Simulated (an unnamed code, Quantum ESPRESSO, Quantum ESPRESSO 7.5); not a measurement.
# Re(0001), 4 layers, one monolayer of Co on top sites: vacuum level and surface dipole

How much energy does it take to lift an electron out of Re(0001), 4 layers, one monolayer of Co on top sites, and how far do the settings matter?

Method: plane-wave DFT, PBE, GBRV ultrasoft pseudopotentials (geometry and cross-check by the unnamed code with PAW datasets; geometry under PBE), in Quantum ESPRESSO 7.5.

## (1) Set-up

The cell holds 5 atoms: 4 Re and 1 Co. Its edges and angles: a = 2.760 Å, b = 2.760 Å, c = 25.686 Å, α = 90.0°, β = 90.0°, γ = 60.0°. It derives from Re. Vacuum lies along c.

Coordinates:

```cif
data_structure
_symmetry_space_group_name_H-M 'P 1'
_symmetry_Int_Tables_number 1
_cell_length_a 2.7600
_cell_length_b 2.7600
_cell_length_c 25.6861
_cell_angle_alpha 90.000
_cell_angle_beta 90.000
_cell_angle_gamma 60.000
_cell_volume 169.45
loop_
_atom_site_label
_atom_site_type_symbol
_atom_site_fract_x
_atom_site_fract_y
_atom_site_fract_z
_atom_site_occupancy
Re1 Re 0.66667 0.66667 0.32313 1
Re2 Re 0.00000 0.00000 0.40990 1
Re3 Re 0.66667 0.66667 0.49667 1
Re4 Re 0.00000 0.00000 0.58343 1
Co5 Co 0.00000 0.00000 0.69127 1
```

This run has no spin polarisation, although Co can carry a moment. A spin-polarised state was not tried and may lie lower.

## (2) Relaxation with the unnamed code

The geometry comes first, from a plane-wave PAW code, so that the later runs on this slab share one structure.

Contents of input.yaml:

```yaml
crystal:
  lattice:
    - [2.76, 0.0, 0.0]
    - [1.38, 2.3902301144, 0.0]
    - [0.0, 0.0, 25.6861]
  atoms:
    - { symbol: Re, position: [0.6666666667, 0.6666666667, 0.3231319663] }
    - { symbol: Re, position: [0.0, 0.0, 0.409898739] }
    - { symbol: Re, position: [0.6666666667, 0.6666666667, 0.4966655117] }
    - { symbol: Re, position: [0.0, 0.0, 0.5834322844] }
    - { symbol: Co, position: [0.0, 0.0, 0.6912727117] }
kpoints:
  mp_grid: { grid: [12, 12, 1] }
hamiltonian:
  xc: pbe
scf:
  occupations: { method: fermi_dirac, width: 0.1 }
  convergence: { dr2_threshold: 1.0e-08 }
efield:
  axis: 3
  dipole_correction: true
  ramp_position: 0.97
  ramp_width: 0.04
relax:
  f_tol: 0.01
  constraints: [{ sites: [0, 1] }]
output:
  write_potential: true
  write_density: true
  volumetric_format: npy
```

On the command line:

```sh
$ dft run input.yaml --threads 4 --pin off --max-ram 8192MiB --backend cpu --events-out ev --progress --plain --runs-dir out
```

Numbers of over 12 decimals in the logs are rounded to 6 here.

Log:

```text
Engine: dft, x86_64-unknown-linux-gnu
Pseudopotentials: kind: paw
Pseudopotential: Re, paw, valence charge 15, recommended cutoff 420 eV (normal), Re.paw
Pseudopotential: Co, paw, valence charge 17, recommended cutoff 420 eV (normal), Co.paw
Functional definition: PBE
  parameter kappa = 0.804
  parameter beta = 0.066725
  exchange = pbe_x(kappa = kappa, mu = beta*pi^2/3)
  correlation = pbe_c(beta = beta)
Crystal: 5 atoms, lattice volume = 169.452 Å³
Basis set: ecut = 420 eV, 3319 PW (Γ), exchange–correlation on 40×40×360 points (8 copies of the dense FFT grid, shifted against one another)
Bands: 47, of which v1, the nominal top of the filled ones, is band 39 counted from 1 (38 counted from 0)
Symmetry: 6 space group operations
Space group: P3m1 (ITA 156), of the structure as read, at distance tolerance 5.5e-5 Å
k-points: 19 of 144 (time reversal used)
Non-local potential: Re, projectors of the file, l = 0: 3, l = 1: 2, l = 2: 2, l = 3: 1
Non-local potential: Co, projectors of the file, l = 0: 3, l = 1: 2, l = 2: 3, l = 3: 1
PAW form: soft (Blöchl's): semilocal exchange-correlation on the pseudo side does not see the compensation charge
PAW one-centre angular grid: Re, 590 points (default); XC on 64 Gauss nodes
PAW one-centre angular grid: Co, 590 points (default); XC on 64 Gauss nodes
Initial density: superposition of atomic densities (neutral atoms: chi_scale 0, normalization atom), corrected by the library's trained network
Initial wavefunctions: pseudopotential atomic-orbital guess
Functional: x = pbe(κ = 0.804, μ = 0.219515), c = pbe(β = 0.066725)
SCF iter   1: F=—  HF=-48594.800555 eV  |F-HF|=—  |Δ(HF+E_count)|=         —  Δρ=3.50e-2  dr2=1.05e1  ethr=1.77e-3  p=0.025 e·Å  D=2.63e-2 V/Å  ΔV_dip=-0.67 eV  dr2_dipole=5.80e0  V_vac-E_F(+/−)=4.56/5.23 eV  ⟨swp⟩=7.8  Hψ=3974  notcnv=0
efield: sawtooth ramp at fractional position 0.9700 (set: `efield.ramp_position`, or a place that a band, a saddle search or an elastic batch's reference lends), width 0.0400; the density the first Hamiltonian is built on has a dipole p = 0.025 e·Å; the dipole correction subtracts the counter field D = 2.63e-2 V/Å, which shifts the + side's vacuum level by -0.67 eV against the − side's; the planar-averaged density in the ramp window peaks in size at 1.1e-5 e/Å³
preconditioner: auto → LDOS  [metal: Δε(μ)=0.009 eV  Ē_g=4.625 eV  σ=0.100 eV  W_gap=0.02  n_scr=18 (ndim 8)  ℏωp=17.4 eV  f_vac=0.495  D(μ)=8.09/eV (n_scr^D=90)  β→1.0]
SCF iter   2: F=—  HF=-48594.698067 eV  |F-HF|=—  |Δ(HF+E_count)|=   1.02e-1  Δρ=1.50e-2  dr2=4.15e-1  ethr=1.77e-3  p=-0.006 e·Å  D=-6.05e-3 V/Å  ΔV_dip=0.16 eV  dr2_dipole=1.24e-1  V_vac-E_F(+/−)=5.15/4.99 eV  ⟨swp⟩=2.0  Hψ=1128  notcnv=0  defer=2
SCF iter   3: F=—  HF=-48594.711037 eV  |F-HF|=—  |Δ(HF+E_count)|=   1.30e-2  Δρ=5.11e-3  dr2=3.18e-2  ethr=5.39e-4  p=0.001 e·Å  D=1.50e-3 V/Å  ΔV_dip=-0.04 eV  dr2_dipole=9.00e-3  V_vac-E_F(+/−)=5.00/5.04 eV  ⟨swp⟩=1.9  Hψ=1089  notcnv=0  defer=3
SCF iter   4: F=—  HF=-48594.722857 eV  |F-HF|=—  |Δ(HF+E_count)|=   1.18e-2  Δρ=1.09e-3  dr2=1.22e-3  ethr=4.13e-5  p=0.002 e·Å  D=1.94e-3 V/Å  ΔV_dip=-0.05 eV  dr2_dipole=7.32e-4  V_vac-E_F(+/−)=4.99/5.04 eV  ⟨swp⟩=2.0  Hψ=1169  notcnv=0  defer=3
SCF iter   5: F=—  HF=-48594.727183 eV  |F-HF|=—  |Δ(HF+E_count)|=   4.33e-3  Δρ=5.22e-4  dr2=9.77e-4  ethr=1.58e-6  p=0.001 e·Å  D=9.68e-4 V/Å  ΔV_dip=-0.02 eV  dr2_dipole=4.24e-4  V_vac-E_F(+/−)=5.01/5.03 eV  ⟨swp⟩=2.2  Hψ=1386  notcnv=0  defer=3
SCF iter   6: F=—  HF=-48594.727862 eV  |F-HF|=—  |Δ(HF+E_count)|=   6.79e-4  Δρ=3.29e-4  dr2=7.76e-4  ethr=1.27e-6  p=0.001 e·Å  D=1.04e-3 V/Å  ΔV_dip=-0.03 eV  dr2_dipole=3.71e-4  V_vac-E_F(+/−)=5.00/5.03 eV  ⟨swp⟩=1.4  Hψ=912  notcnv=0  defer=3
SCF iter   7: F=—  HF=-48594.727909 eV  |F-HF|=—  |Δ(HF+E_count)|=   4.78e-5  Δρ=2.89e-4  dr2=4.95e-4  ethr=1.01e-6  p=0.001 e·Å  D=9.86e-4 V/Å  ΔV_dip=-0.03 eV  dr2_dipole=2.20e-4  V_vac-E_F(+/−)=5.00/5.03 eV  ⟨swp⟩=1.1  Hψ=889  notcnv=0  defer=3
SCF iter   8: F=—  HF=-48594.727911 eV  |F-HF|=—  |Δ(HF+E_count)|=   1.86e-6  Δρ=1.32e-4  dr2=4.83e-5  ethr=6.43e-7  p=0.001 e·Å  D=9.59e-4 V/Å  ΔV_dip=-0.02 eV  dr2_dipole=1.54e-5  V_vac-E_F(+/−)=5.00/5.03 eV  ⟨swp⟩=1.3  Hψ=941  notcnv=0  defer=3
SCF iter   9: F=—  HF=-48594.727949 eV  |F-HF|=—  |Δ(HF+E_count)|=   3.77e-5  Δρ=8.58e-6  dr2=1.56e-7  ethr=6.27e-8  p=0.001 e·Å  D=9.16e-4 V/Å  ΔV_dip=-0.02 eV  dr2_dipole=4.81e-8  V_vac-E_F(+/−)=5.00/5.03 eV  ⟨swp⟩=1.9  Hψ=1159  notcnv=0  defer=3
SCF iter  10: F=—  HF=-48594.727947 eV  |F-HF|=—  |Δ(HF+E_count)|=   1.95e-6  Δρ=4.07e-6  dr2=3.56e-8  ethr=2.02e-10  p=0.001 e·Å  D=9.28e-4 V/Å  ΔV_dip=-0.02 eV  dr2_dipole=6.06e-9  V_vac-E_F(+/−)=5.00/5.03 eV  ⟨swp⟩=2.8  Hψ=1591  notcnv=0  defer=2
SCF iter  11: F=—  HF=-48594.727947 eV  |F-HF|=—  |Δ(HF+E_count)|=   2.71e-7  Δρ=3.65e-6  dr2=7.75e-8  ethr=1.30e-11  p=0.001 e·Å  D=9.32e-4 V/Å  ΔV_dip=-0.02 eV  dr2_dipole=2.95e-8  V_vac-E_F(+/−)=5.00/5.03 eV  ⟨swp⟩=10.2  Hψ=6159  notcnv=0  recentre
SCF iter  12: F=-48594.727947 eV  HF=-48594.727947 eV  |F-HF|=2.79e-9  |Δ(HF+E_count)|=   2.18e-8  Δρ=9.38e-7  dr2=3.62e-9  ethr=1.30e-11  p=0.001 e·Å  D=9.31e-4 V/Å  ΔV_dip=-0.02 eV  dr2_dipole=1.33e-9  V_vac-E_F(+/−)=5.00/5.03 eV  ⟨swp⟩=7.6  Hψ=5395  notcnv=0
SCF 1 converged in 12 iterations: F = -48594.727947 eV  dr2 = 3.62e-9
  greatest PAW one-centre occupation: 1.001 electrons in one spin orbital (limit 2), on the Co atom at site 4 (counted from 0), in its partial waves of l = 1
relax step   1: F+E_penalty+E_count = -48594.72794740 eV  Δ(F+E_penalty+E_count) = +0.000e0 eV  max|allowed force component| = 1.477e0 eV/Å  Δτ_max = 0.0000 Å  (12 SCF iters, accepted)
Initial density: handed on by an earlier stage of this run
Initial wavefunctions: those handed on with the density
iter 1 solved again at ethr=2.00e-3 eV; its pass at ethr=3.10e-3 eV (dr2=1.54e0 eV) is discarded
SCF iter   1: F=—  HF=-48595.306309 eV  |F-HF|=—  |Δ(HF+E_count)|=         —  Δρ=1.75e-2  dr2=1.57e0  ethr=2.00e-3  p=0.001 e·Å  D=9.27e-4 V/Å  ΔV_dip=-0.02 eV  dr2_dipole=7.11e-3  V_vac-E_F(+/−)=4.99/5.01 eV  ⟨swp⟩=1.1  Hψ=3657  notcnv=0
[...]
SCF iter  13: F=-48595.368611 eV  HF=-48595.368611 eV  |F-HF|=5.26e-9  |Δ(HF+E_count)|=   2.46e-9  Δρ=1.01e-6  dr2=6.16e-9  ethr=1.30e-11  p=0.024 e·Å  D=2.61e-2 V/Å  ΔV_dip=-0.67 eV  dr2_dipole=2.15e-9  V_vac-E_F(+/−)=4.42/5.09 eV  ⟨swp⟩=8.4  Hψ=6252  notcnv=0
SCF 3 converged in 13 iterations: F = -48595.368611 eV  dr2 = 6.16e-9
relax step   3: F+E_penalty+E_count = -48595.36861107 eV  Δ(F+E_penalty+E_count) = -1.945e-1 eV  max|allowed force component| = 5.498e-1 eV/Å  Δτ_max = 0.1952 Å  (13 SCF iters, accepted)
[...]
relax step   4: F+E_penalty+E_count = -48595.40719509 eV  Δ(F+E_penalty+E_count) = -3.858e-2 eV  max|allowed force component| = 2.922e-1 eV/Å  Δτ_max = 0.1325 Å  (11 SCF iters, accepted)
[...]
relax step   5: F+E_penalty+E_count = -48595.41060032 eV  Δ(F+E_penalty+E_count) = -3.405e-3 eV  max|allowed force component| = 3.929e-2 eV/Å  Δτ_max = 0.0248 Å  (10 SCF iters, accepted)
SCF iter   1: F=—  HF=-48595.410802 eV  |F-HF|=—  |Δ(HF+E_count)|=         —  Δρ=8.56e-4  dr2=3.61e-3  ethr=3.94e-5  p=0.022 e·Å  D=2.32e-2 V/Å  ΔV_dip=-0.60 eV  dr2_dipole=5.56e-4  V_vac-E_F(+/−)=4.45/5.05 eV  ⟨swp⟩=1.7  Hψ=1274  notcnv=0  defer=1
efield: sawtooth ramp at fractional position 0.9700 (set: `efield.ramp_position`, or a place that a band, a saddle search or an elastic batch's reference lends), width 0.0400; the density the first Hamiltonian is built on has a dipole p = 0.022 e·Å; the dipole correction subtracts the counter field D = 2.32e-2 V/Å, which shifts the + side's vacuum level by -0.60 eV against the − side's; the planar-averaged density in the ramp window peaks in size at 9.8e-6 e/Å³
preconditioner: auto → LDOS  [metal: Δε(μ)=0.016 eV  Ē_g=4.852 eV  σ=0.100 eV  W_gap=0.04  n_scr=18 (ndim 8)  ℏωp=17.4 eV  f_vac=0.511  D(μ)=6.79/eV (n_scr^D=52)  β→1.0]
SCF iter   2: F=—  HF=-48595.410647 eV  |F-HF|=—  |Δ(HF+E_count)|=   1.56e-4  Δρ=2.37e-4  dr2=2.73e-4  ethr=4.68e-6  p=0.022 e·Å  D=2.31e-2 V/Å  ΔV_dip=-0.59 eV  dr2_dipole=7.10e-7  V_vac-E_F(+/−)=4.45/5.05 eV  ⟨swp⟩=1.2  Hψ=1048  notcnv=0  defer=1
SCF iter   3: F=—  HF=-48595.410699 eV  |F-HF|=—  |Δ(HF+E_count)|=   5.28e-5  Δρ=1.16e-4  dr2=6.90e-5  ethr=3.55e-7  p=0.022 e·Å  D=2.34e-2 V/Å  ΔV_dip=-0.60 eV  dr2_dipole=6.89e-6  V_vac-E_F(+/−)=4.45/5.05 eV  ⟨swp⟩=2.7  Hψ=1675  notcnv=0  defer=1
SCF iter   4: F=—  HF=-48595.410684 eV  |F-HF|=—  |Δ(HF+E_count)|=   1.51e-5  Δρ=5.18e-5  dr2=9.44e-6  ethr=8.97e-8  p=0.022 e·Å  D=2.33e-2 V/Å  ΔV_dip=-0.60 eV  dr2_dipole=8.53e-7  V_vac-E_F(+/−)=4.45/5.05 eV  ⟨swp⟩=2.3  Hψ=1248  notcnv=0  defer=1
SCF iter   5: F=—  HF=-48595.410688 eV  |F-HF|=—  |Δ(HF+E_count)|=   4.12e-6  Δρ=1.10e-5  dr2=6.67e-7  ethr=1.23e-8  p=0.022 e·Å  D=2.33e-2 V/Å  ΔV_dip=-0.60 eV  dr2_dipole=2.42e-8  V_vac-E_F(+/−)=4.45/5.05 eV  ⟨swp⟩=1.5  Hψ=991  notcnv=0  defer=1
SCF iter   6: F=—  HF=-48595.410690 eV  |F-HF|=—  |Δ(HF+E_count)|=   1.24e-6  Δρ=1.07e-5  dr2=4.07e-7  ethr=8.67e-10  p=0.022 e·Å  D=2.33e-2 V/Å  ΔV_dip=-0.60 eV  dr2_dipole=1.03e-7  V_vac-E_F(+/−)=4.45/5.05 eV  ⟨swp⟩=2.5  Hψ=1467  notcnv=0  defer=1
SCF iter   7: F=—  HF=-48595.410690 eV  |F-HF|=—  |Δ(HF+E_count)|=   1.43e-7  Δρ=4.40e-6  dr2=1.44e-7  ethr=5.28e-10  p=0.022 e·Å  D=2.33e-2 V/Å  ΔV_dip=-0.60 eV  dr2_dipole=5.94e-8  V_vac-E_F(+/−)=4.45/5.05 eV  ⟨swp⟩=1.2  Hψ=893  notcnv=0  defer=1
SCF iter   8: F=—  HF=-48595.410690 eV  |F-HF|=—  |Δ(HF+E_count)|=   4.29e-8  Δρ=5.60e-6  dr2=1.54e-7  ethr=1.87e-10  p=0.022 e·Å  D=2.33e-2 V/Å  ΔV_dip=-0.60 eV  dr2_dipole=5.84e-8  V_vac-E_F(+/−)=4.45/5.05 eV  ⟨swp⟩=1.6  Hψ=1032  notcnv=0  defer=1
SCF iter   9: F=—  HF=-48595.410690 eV  |F-HF|=—  |Δ(HF+E_count)|=   4.39e-9  Δρ=1.06e-6  dr2=1.25e-8  ethr=1.87e-10  p=0.022 e·Å  D=2.33e-2 V/Å  ΔV_dip=-0.60 eV  dr2_dipole=4.25e-9  V_vac-E_F(+/−)=4.45/5.05 eV  ⟨swp⟩=1.3  Hψ=928  notcnv=0  defer=1
SCF iter  10: F=-48595.410690 eV  HF=-48595.410690 eV  |F-HF|=4.87e-10  |Δ(HF+E_count)|=   1.18e-8  Δρ=5.46e-7  dr2=1.45e-9  ethr=1.30e-11  p=0.022 e·Å  D=2.33e-2 V/Å  ΔV_dip=-0.60 eV  dr2_dipole=3.88e-10  V_vac-E_F(+/−)=4.45/5.05 eV  ⟨swp⟩=9.3  Hψ=5750  notcnv=0
SCF 6 converged in 10 iterations: F = -48595.410690 eV  dr2 = 1.45e-9
relax step   6: F+E_penalty+E_count = -48595.41068975 eV  Δ(F+E_penalty+E_count) = -8.943e-5 eV  max|allowed force component| = 1.225e-3 eV/Å  Δτ_max = 0.0028 Å  (10 SCF iters, accepted)
NSCF: frozen V_eff on 19 k-points
the band table was solved once a step of the walk had ended and its energy, with any forces and stress, was formed, with the checks that follow a solve (3975 applications of the Hamiltonian). They found nothing against the state; the energy, forces and stress were not computed again (output.eigenvalues in the input reference)
WARN: The output density's exchange-correlation potential varies sharply where the density is thin. Do not read a vacuum level from v_tot or v_xc, or from such a field of the output density. On a cell that repeats whose density bears no net charge and no dipole along the vacuum's axis use v_es (v_loc + v_h of the components); under efield.dipole_correction with no amplitude use v_es + v_field, which holds any externa [...]
SCF converged after 10 iterations
Free energy (F): -48595.410690 eV
Harris-Foulkes:  -48595.410690 eV  (|F-HF|=4.87e-10)
Internal energy: -48595.195078 eV  (E = F + TS)
E sigma→0 (E₀):  -48595.302884 eV
Entropy (-TS):   -0.215612 eV (-43.122 meV/atom)
Fermi energy:    6.841413 eV
Dipole field:    D = 0.023316 V/Å  (p = 0.021835 e·Å, saw-weighted, corrected)
Work function:   Φ+ = 4.4485 eV   Φ− = 5.0474 eV
Levels:          The Fermi level and band energies are counted from a zero that moves with the ramp; work functions are not
--- Per-component energies (eV) ---
  E_band       = -1750.959651
  E_kinetic    = 2608.182936
  E_local      = -116771.758082  (includes V_loc(G=0)·N_el)
  E_nonlocal   = 655.811786
  E_hartree    = 57119.952085
  E_xc         = -1768.461873
  E_vxc        = -1412.844136  (∫ρ·V_xc dr)
  E_paw        = -36155.053542  (= ΣΔE_a)
  E_vpaw       = -1069.675035  (= ΣTr[D̂ρ^β])
  E_aug_tail   = -0.000196  (compensation charges beyond the density's cutoff)
  E_efield     = 0.000255  (sawtooth field / dipole correction)
  E_vefield    = -0.577980  (∫n·V_field dr)
  E_ewald      = 45716.131553
  E_smearing   = -0.215612  (= −TS)
  E_closure    = 0.000000  (closes the sum)
  Σ components = -48595.410690   (vs F -48595.410690, Δ=0.00e0)
--- Forces (eV/Å), atoms counted from 1 ---
  atom   1  Re     0.00000000    -0.00000000     0.83063716
  atom   2  Re    -0.00000000     0.00000000    -0.82990144
  atom   3  Re    -0.00000000    -0.00000000    -0.00111887
  atom   4  Re     0.00000000     0.00000000    -0.00085857
  atom   5  Co    -0.00000000    -0.00000000     0.00122479
  max |Σ_I F_I| component: 1.69e-5 eV/Å
--- Band table (eV; the first three rows and the last of 19) ---
  k-point 0: bands = [... 35 lower, 5.8525, 5.8879, 5.9720, 5.9720, 6.1489, 6.1489, 6.8794, 7.3830, ... 4 higher]
  k-point 1: bands = [... 35 lower, 5.8874, 5.9391, 5.9647, 6.0640, 6.0640, 6.2652, 6.5892, 7.4582, ... 4 higher]
  k-point 2: bands = [... 35 lower, 5.9086, 5.9290, 6.1056, 6.1467, 6.2910, 6.5088, 6.8421, 7.3361, ... 4 higher]
  k-point 18: bands = [... 35 lower, 5.6185, 6.3995, 6.7099, 6.7873, 7.4281, 8.9290, 9.0083, 9.0871, ... 4 higher]
--- Relaxed structure (6 steps of the walk, 6 accepted, 0 SCFs on fresh bases) ---
  F+E_penalty+E_count = -48595.41068975 eV   max|allowed force component| = 1.225e-3 eV/Å
  atoms:
    - { symbol: Re, position: [0.666667, 0.666667, 0.323132] }
    - { symbol: Re, position: [0, 0, 0.409899] }
    - { symbol: Re, position: [0.666667, 0.666667, 0.497588] }
    - { symbol: Re, position: [3.31570356299278e-18, 0, 0.586641] }
    - { symbol: Co, position: [-1.9122806818166368e-17, 0, 0.672765] }
```

Elapsed: 26 s, on 4 threads of Intel Xeon Platinum 8259CL at 2.50GHz (Skylake/Cascade Lake), shared host; peak memory 0.61 GiB.

Relaxation path:

```tsv
step	energy less that of the first step (eV)	largest force component (eV/Å)
1	0.0000	1.4774
2	-0.4461	1.3673
3	-0.6407	0.5498
4	-0.6792	0.2922
5	-0.6827	0.0393
6	-0.6827	0.0012
```

The atoms that moved most (Å):

```tsv
atom	dx	dy	dz	length
Co5	0.000	0.000	-0.475	0.475
Re4	0.000	0.000	0.082	0.082
Re3	0.000	0.000	0.024	0.024
```

The relaxation lowers the energy by 137 meV an atom. Held were the atoms numbered 1 and 2; the forces quoted are those on the free ones.

Numbers from this step:

| Item | Value |
| --- | --- |
| free energy | -48595.4107 eV |
| energy at zero smearing | -48595.3029 eV |
| smearing term TS | 0.2156 eV |
| Fermi energy | 6.841 eV |
| symmetry operations | 6 |
| work function of the upper face | 4.449 eV |
| work function of the lower face | 5.047 eV |
| dipole along the normal | 0.02183 e·Å |

[end of part 1 of 8]

[Logs are printed without paths, hosts, clocks, repeated set-up lines and the standing remarks that a program may print on its own settings, such as how far it seeks lower states.]

[Hosts, paths, dates, database ids (printed as entryN), source tags and the programs' standing remarks are cut or masked in the printed files.]

[Maps of the electrostatic potential energy from the unnamed code leave out the sawtooth potential of an applied field or a dipole correction, so their vacuum need not be flat; planar profiles and work functions include it.]
